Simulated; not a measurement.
**A GeI2/CdI2 heterostructure: alignment and tunnelling**

Wanted: offsets, T(E) and decay with thickness for GeI2/CdI2. The lead is GeI2 1T layers and the layer set into it CdI2 1T layers, on a common net of side 4.25 Å (+0.0 % and -0.7 % against typed lattice constants near PBE's). Layer spacings come from each crystal relaxed along the normal on that net, and the joins take the mean spacing. The first steps treat the bulk crystals alone.

Method: PBE+D3(BJ) DFT, plane waves, PAW files, in the first sound run; inputs show where later runs differ.

Most raw output is cut from this account.

The structure was built from a prototype and need not be the compound's stable phase.

### Step 1. The structure

It takes space group P-3m1 (No. 164, trigonal). The conventional cell has a = 4.250 Å, b = 4.250 Å, c = 6.840 Å, α = 90.00°, β = 90.00°, γ = 120.00°. I has 3 Ge at 3.04 Å nearest. Nearest to Ge lie 6 I at 3.04 Å. Farther neighbours and most contacts between anions are not listed.

### Step 2. Relaxing along the normal, strain 0, crystal GeI2 1T layers

The crystal is held to the common net and relaxed along the normal.

Input file input.yaml:

```yaml
crystal:
  lattice:
    - [4.25, 0.0, 0.0]
    - [-2.125, 3.6806079661, 0.0]
    - [0.0, 0.0, 6.84]
  atoms:
    - { symbol: I, position: [0.3333333333, 0.6666666667, 0.0] }
    - { symbol: Ge, position: [0.0, 0.0, 0.2631578947] }
    - { symbol: I, position: [0.6666666667, 0.3333333333, 0.5263157895] }
kpoints:
  mp_grid: { grid: [6, 6, 4] }
scf:
  occupations: { method: fixed }
  max_iter: 120
hamiltonian:
  xc: pbe
  dispersion: d3bj
output: {}
relax:
  f_tol: 0.01
  max_steps: 40
  cell: { fix: [a, b, angles] }
```

Launch:

```bash
$ dft run input.yaml --threads 4 --pin off --max-ram 10240MiB --backend cpu --events-out ev --progress --plain --runs-dir out
```

Elapsed: 6 s, on 4 threads of Arm Neoverse V1, shared host; peak memory 0.47 GiB.

The steps of the relaxation:

```
step  energy less that of the first step (eV)  largest force component (eV/Å)  pressure (GPa)  volume (Å³)
   1                                   0.0000                          0.2793           -1.09       107.00
   2                                  -0.0098                          0.1661            0.11       107.75
   3                                  -0.0166                          0.0057           -0.33       106.92
   4                                  -0.0168                          0.0049           -0.29       106.59
   5                                  -0.0169                          0.0005           -0.25       106.39
  6*                                  -0.0168                          0.0005           -0.25       106.39
```

Relaxation steps marked * repeat the geometry before them on a plane-wave basis chosen anew for their cell, so energy and pressure can jump there.

The run keeps the 12 symmetry operations that it works with, so distortions that break them were not tested.

```
conventional cell, symmetrised  before  after  change
                         a (Å)   4.250  4.250  +0.0 %
                         b (Å)   4.250  4.250  +0.0 %
                         c (Å)   6.840  6.801  -0.6 %
              volume (Å³/atom)   35.67  35.46  -0.6 %
```

The atoms that moved most (Å, as changes of fractional coordinates times the final cell):

```
atom     dx     dy      dz  length
  I3  0.000  0.000  -0.051   0.051
  I1  0.000  0.000   0.051   0.051
```

Final coordinates:

```cif
data_structure
_symmetry_space_group_name_H-M 'P 1'
_symmetry_Int_Tables_number 1
_cell_length_a 4.2500
_cell_length_b 4.2500
_cell_length_c 6.8011
_cell_angle_alpha 90.000
_cell_angle_beta 90.000
_cell_angle_gamma 120.000
_cell_volume 106.39
loop_
_atom_site_label
_atom_site_type_symbol
_atom_site_fract_x
_atom_site_fract_y
_atom_site_fract_z
_atom_site_occupancy
I1 I 0.33333 0.66667 0.00754 1
Ge2 Ge 0.00000 0.00000 0.26316 1
I3 I 0.66667 0.33333 0.51878 1
```

Numbers from this step:

```
free energy  : -19322.7012 eV
Fermi energy : 5.779 eV
pressure     : -0.2530 GPa
```

The relaxation ends with a largest force component of 5.1e-4 eV/Å.

### Step 3. The bulk crystal and its band edges, strain 0, crystal GeI2 1T layers

This step: PBE DFT, plane waves, PAW files.

The band edges of this cell are searched, off the mesh as well.

Input file input.yaml:

```yaml
crystal:
  lattice:
    - [4.25, 0.0, 0.0]
    - [-2.125, 3.6806079661, 0.0]
    - [0.0, 0.0, 6.801120668]
  atoms:
    - { symbol: I, position: [0.3333333333, 0.6666666667, 0.0075359767] }
    - { symbol: Ge, position: [0.0, 0.0, 0.2631578947] }
    - { symbol: I, position: [0.6666666667, 0.3333333333, 0.5187798127] }
kpoints:
  mp_grid: { grid: [8, 8, 4] }
  band_path: { path: [VBM, CBM], npoints: 24 }
scf:
  occupations: { method: fixed }
  max_iter: 120
hamiltonian:
  xc: pbe
output:
  eigenvalues: true
checkpoint:
  write: GeI2.run
  compress: false
  write_wavefunctions: false
```

Elapsed: 7 s, on 4 threads; peak memory 0.44 GiB.

Numbers from this step:

```
free energy         : -19321.7982 eV
Fermi energy        : 5.752 eV
gap on the k-mesh   : 1.917 eV
gap on path         : 1.890 eV, by band count; negative where bands overlap
edge places on path : 0, 0.3729 1/A along the path
```

Electronic bands along the path, in eV, zero at the Fermi level (highest filled level under fixed occupations); # counts the bands kept:

```
  point     #4     #5     #6    #7    #8    #9   #10   #11
    VBM  -1.75  -1.03  -0.82  0.03  2.31  2.83  3.16  5.94
halfway  -1.43  -1.19  -0.85  0.00  2.17  2.62  2.80  6.47
    CBM  -1.27  -0.90  -0.90  0.00  1.92  2.53  2.53  6.40
```

The searched edges give 1.89 eV, under the 1.92 eV of the mesh, which misses an edge.

### Step 4. Relaxing along the normal, strain -0.007, crystal CdI2 1T layers

This step: PBE+D3(BJ) DFT, plane waves, PAW files.

System of this step: CdI2. It takes space group P-3m1 (No. 164, trigonal). Conventional cell: a = 4.250 Å, b = 4.250 Å, c = 6.860 Å, α = 90.00°, β = 90.00°, γ = 120.00°. Nearest to I lie 3 Cd at 3.00 Å. Cd has 6 I at 3.00 Å nearest. Farther neighbours and most contacts between anions are not listed.

Input file input.yaml:

```yaml
crystal:
  lattice:
    - [4.25, 0.0, 0.0]
    - [-2.125, 3.6806079661, 0.0]
    - [0.0, 0.0, 6.86]
  atoms:
    - { symbol: I, position: [0.3333333333, 0.6666666667, 0.0] }
    - { symbol: Cd, position: [0.0, 0.0, 0.250728863] }
    - { symbol: I, position: [0.6666666667, 0.3333333333, 0.5014577259] }
kpoints:
  mp_grid: { grid: [6, 6, 4] }
scf:
  occupations: { method: fixed }
  max_iter: 120
hamiltonian:
  xc: pbe
  dispersion: d3bj
output: {}
relax:
  f_tol: 0.01
  max_steps: 40
  cell: { fix: [a, b, angles] }
```

It took 5.1 s on 4 threads; peak memory 0.47 GiB.

Relaxation path:

```
step  energy less that of the first step (eV)  largest force component (eV/Å)  pressure (GPa)  volume (Å³)
   1                                   0.0000                          0.0495            0.01       107.31
   2                                  -0.0004                          0.0514           -0.22       106.74
   3                                  -0.0008                          0.0042           -0.09       106.80
   4                                  -0.0009                          0.0005           -0.07       106.69
  5*                                  -0.0008                          0.0005           -0.06       106.69
```

Relaxation steps marked * repeat the geometry before them on a plane-wave basis chosen anew for their cell, so energy and pressure can jump there.

The run keeps the 12 symmetry operations that it works with, so distortions that break them were not tested.

```
conventional cell, symmetrised  before  after  change
                         a (Å)   4.250  4.250  +0.0 %
                         b (Å)   4.250  4.250  +0.0 %
                         c (Å)   6.860  6.820  -0.6 %
              volume (Å³/atom)   35.77  35.56  -0.6 %
```

The atoms that moved most (Å, as changes of fractional coordinates times the final cell):

```
atom     dx     dy      dz  length
  I1  0.000  0.000  -0.017   0.017
  I3  0.000  0.000   0.017   0.017
```

The relaxed structure:

```xyz
3
Lattice="4.2500 0.0000 0.0000 -2.1250 3.6806 0.0000 0.0000 0.0000 6.8203" Properties=species:S:1:pos:R:3 pbc="T T T"
I     0.0000    2.4537   -0.0167
Cd    0.0000    0.0000    1.7100
I     2.1250    1.2269    3.4368
```

Numbers from this step:

```yaml
free_energy: -23282.9888 eV
fermi_energy: 6.274 eV
pressure: -0.06471 GPa
```

The relaxation ends with a largest force component of 4.6e-4 eV/Å.

### Step 5. The bulk crystal and its band edges, strain -0.007, crystal CdI2 1T layers

This step: PBE DFT, plane waves, PAW files.

The band edges of the next crystal.

Input file input.yaml:

```yaml
crystal:
  lattice:
    - [4.25, 0.0, 0.0]
    - [-2.125, 3.6806079661, 0.0]
    - [0.0, 0.0, 6.8202900353]
  atoms:
    - { symbol: I, position: [0.3333333333, 0.6666666667, -0.0024507837] }
    - { symbol: Cd, position: [0.0, 0.0, 0.250728863] }
    - { symbol: I, position: [0.6666666667, 0.3333333333, 0.5039085096] }
kpoints:
  mp_grid: { grid: [8, 8, 4] }
  band_path: { path: [VBM, CBM], npoints: 24 }
scf:
  occupations: { method: fixed }
  max_iter: 120
hamiltonian:
  xc: pbe
output:
  eigenvalues: true
checkpoint:
  write: CdI2.run
  compress: false
  write_wavefunctions: false
```

Run time: 8.5 s. Hardware: 4 threads; peak memory 0.45 GiB.

Numbers from this step:

```
free energy         : -23281.9895 eV
Fermi energy        : 6.290 eV
gap on the k-mesh   : 2.339 eV
gap on path         : 2.294 eV, by band count; negative where bands overlap
edge places on path : 0, 0.7598 1/A along the path
```

The electronic bands at the labelled points (eV, zero at the Fermi level (highest filled level under fixed occupations); v1 is the highest filled band, c1 the lowest empty one):

```
  point     v4     v3     v2     v1    c1    c2    c3    c4
    VBM  -0.78  -0.67  -0.23   0.00  3.30  4.98  5.93  6.37
halfway  -1.67  -1.15  -0.35  -0.10  3.02  5.19  6.57  6.75
    CBM  -1.35  -1.32  -0.58  -0.42  2.30  5.06  6.12  6.71
```

The searched edges give 2.29 eV, under the 2.34 eV of the mesh, which misses an edge.

### Step 6. Transmission through the layer, stack GeI2 12 / CdI2 3, barrier thickness 6.8 Å

This step: PBE DFT, plane waves, PAW files; ballistic transmission by layer matching, the first crystal as both leads.

System of this step: GeI2 (12) / CdI2 (3). The cell holds 15 atoms: 10 I, 4 Ge and 1 Cd. Cell: a = 4.250 Å, b = 4.250 Å, c = 34.025 Å, α = 90.0°, β = 90.0°, γ = 120.0°. Regions: 0: GeI2, 12 atoms (8 I and 4 Ge); 1: CdI2, 3 atoms (2 I and 1 Cd). The structure's axis is c.

The layer is set into the first crystal, whose middle serves as both leads. T(E) is solved over a window about the lead's gap, at the wavevectors (0, 0) and (0, 0.1693).

Input file input.yaml:

```yaml
crystal:
  lattice:
    - [4.25, 0.0, 0.0]
    - [-2.125, 3.6806079661, 0.0]
    - [0.0, 0.0, 34.0247727073]
  atoms:
    - { symbol: I, position: [0.3333333333, 0.6666666667, 0.0] }
    - { symbol: Ge, position: [0.0, 0.0, 0.0510955804] }
    - { symbol: I, position: [0.6666666667, 0.3333333333, 0.1021911608] }
    - { symbol: I, position: [0.3333333333, 0.6666666667, 0.1998873211] }
    - { symbol: Ge, position: [0.0, 0.0, 0.2509829015] }
    - { symbol: I, position: [0.6666666667, 0.3333333333, 0.3020784819] }
    - { symbol: I, position: [0.3333333333, 0.6666666667, 0.3997746422] }
    - { symbol: Ge, position: [0.0, 0.0, 0.4508702226] }
    - { symbol: I, position: [0.6666666667, 0.3333333333, 0.501965803] }
    - { symbol: I, position: [0.3333333333, 0.6666666667, 0.5996619633] }
    - { symbol: Ge, position: [0.0, 0.0, 0.6507575438] }
    - { symbol: I, position: [0.6666666667, 0.3333333333, 0.7018531242] }
    - { symbol: I, position: [0.3333333333, 0.6666666667, 0.8001765207] }
    - { symbol: Cd, position: [0.0, 0.0, 0.8509265621] }
    - { symbol: I, position: [0.6666666667, 0.3333333333, 0.9016766034] }
kpoints:
  mp_grid: { grid: [8, 8, 1] }
scf:
  occupations: { method: fixed }
  max_iter: 120
hamiltonian:
  xc: pbe
output:
  eigenvalues: true
  transmission:
    leads: [[4, 7]]
    kpoints: [[0.0, 0.0], [0.0, 0.1693]]
    e_range: [-1.5, 3.9]
    de: 0.07
  write_potential: true
  write_density: true
  volumetric_format: npy
```

Wall time 31 s (4 threads); peak memory 1.9 GiB.

This step gave:

* free energy: -100569.1827 eV
* Fermi energy: 5.942 eV
* gap on the k-mesh: 1.927 eV
* potential step in the lower lead: 4 meV
* slowest decay in the lead, at its filling level: 0.3121 Å⁻¹

One spin. The transmission, mean over the listed wavevectors by energy, zero at the highest filled level on the SCF mesh:

```
energy (eV)  transmission, mean over the listed wavevectors
      -1.50                                           0.667
      -1.29                                           0.262
      -1.15                                           0.352
      -0.94                                           0.745
      -0.87                                           0.945
      -0.73                                           0.494
      -0.59                                           0.440
      -0.38                                           0.333
      -0.17                                           0.192
      -0.03                                          0.0514
       0.18                                               0
       0.39                                               0
       0.53                                               0
       0.74                                               0
       0.95                                               0
       1.09                                               0
       1.30                                               0
       1.44                                               0
       1.65                                               0
       1.86                                               0
       1.93                                           0.500
       2.00                                           0.407
       2.21                                               0
       2.42                                           0.246
       2.56                                           0.202
       2.77                                               0
       2.98                                          4.6e-4
       3.12                                          0.0148
       3.33                                         0.00551
       3.54                                               0
       3.68                                               0
       3.89                                               0
```

Lower lead, k parallel (0, 0); values up to 1.5 1/Å, a degenerate pair printed once or twice; energies at which all values exceed this have no row. The Im kz of the slowest decaying states by energy, zero at the highest filled level on the SCF mesh:

```
energy (eV)  decay 1 (Å⁻¹)  decay 2 (Å⁻¹)  decay 3 (Å⁻¹)  decay 4 (Å⁻¹)
      -1.50          0.559          0.989           1.17              -
      -1.29          0.206           1.02           1.14              -
      -1.08         0.0402         0.0822           1.04           1.12
      -0.87          0.119           1.04           1.09              -
      -0.66          0.357           1.05           1.07              -
      -0.45          0.444           1.04           1.05              -
      -0.24          0.492           1.02           1.05              -
      -0.03          0.520          0.990           1.04              -
       0.04         0.0694          0.526          0.981           1.04
       0.25          0.189          0.539          0.956           1.04
       0.46          0.248          0.543          0.931           1.03
       0.67          0.286          0.541          0.906           1.02
       0.88          0.308          0.534          0.883           1.01
       1.09          0.316          0.522          0.861           1.00
       1.30          0.309          0.504          0.840          0.990
       1.51          0.282          0.481          0.820          0.979
       1.72          0.223          0.451          0.802          0.966
       1.93          0.410          0.786          0.953              -
       2.14          0.355          0.771          0.939              -
       2.35          0.201          0.265          0.758          0.924
       2.63          0.296          0.742          0.903              -
       2.84          0.208          0.331          0.730          0.887
       3.05          0.309          0.352          0.718          0.870
       3.26          0.361          0.365          0.706          0.852
       3.47          0.371          0.395          0.693          0.833
       3.68          0.373          0.419          0.679          0.813
       3.89          0.372          0.435          0.664          0.793
```

Lower lead, k parallel (0, 0.1693); values up to 1.5 1/Å, a degenerate pair printed once or twice; energies at which all values exceed this have no row. The Im kz of the slowest decaying states by energy, zero at the highest filled level on the SCF mesh:

```
energy (eV)  decay 1 (Å⁻¹)  decay 2 (Å⁻¹)  decay 3 (Å⁻¹)  decay 4 (Å⁻¹)
    -1.5000          0.176          0.230           1.03           1.36
    -1.2200          0.199          0.282           1.01           1.33
    -1.0100          0.290          0.990           1.31           1.34
    -0.7300         0.0667          0.151          0.272          0.968
    -0.5200          0.139          0.230          0.298          0.952
    -0.2400          0.180          0.387          0.930           1.23
    -0.0300          0.222          0.427          0.913           1.20
     0.2500          0.197          0.275          0.461          0.890
     0.5300          0.268          0.303          0.481          0.867
     0.7400          0.298          0.315          0.488          0.849
     1.0200          0.322          0.323          0.489          0.824
     1.2300          0.320          0.333          0.485          0.806
     1.5100          0.303          0.341          0.470          0.780
     1.7200          0.268          0.353          0.453          0.760
     2.0000          0.204          0.354          0.420          0.733
     2.2800         0.0135          0.338          0.371          0.707
     2.4900          0.314          0.314          0.686          0.892
     2.7700         0.0412          0.159          0.251          0.660
     2.9800          0.109          0.194          0.639          0.827
     3.2600          0.242          0.315          0.612          0.790
     3.4700          0.127          0.315          0.358          0.590
     3.7500          0.240          0.370          0.390          0.560
```

At the listed wavevectors the lead's channels close after -0.03 eV and open again at +1.93 eV (grid energies). At +2.13 eV, 0.2 eV over the upper of these grid energies, the mean transmission is 0.17, and at -0.23 eV it is 0.24. In the worse lead the potential repeats within 4 meV, which the program lets pass.

[end of part 1 of 3]

[Logs are printed without paths, hosts, clocks, repeated set-up lines and the standing remarks that a program may print on its own settings, such as how far it seeks lower states.]

[Hosts, paths, dates, database ids (printed as entryN), source tags and the programs' standing remarks are cut or masked in the printed files.]
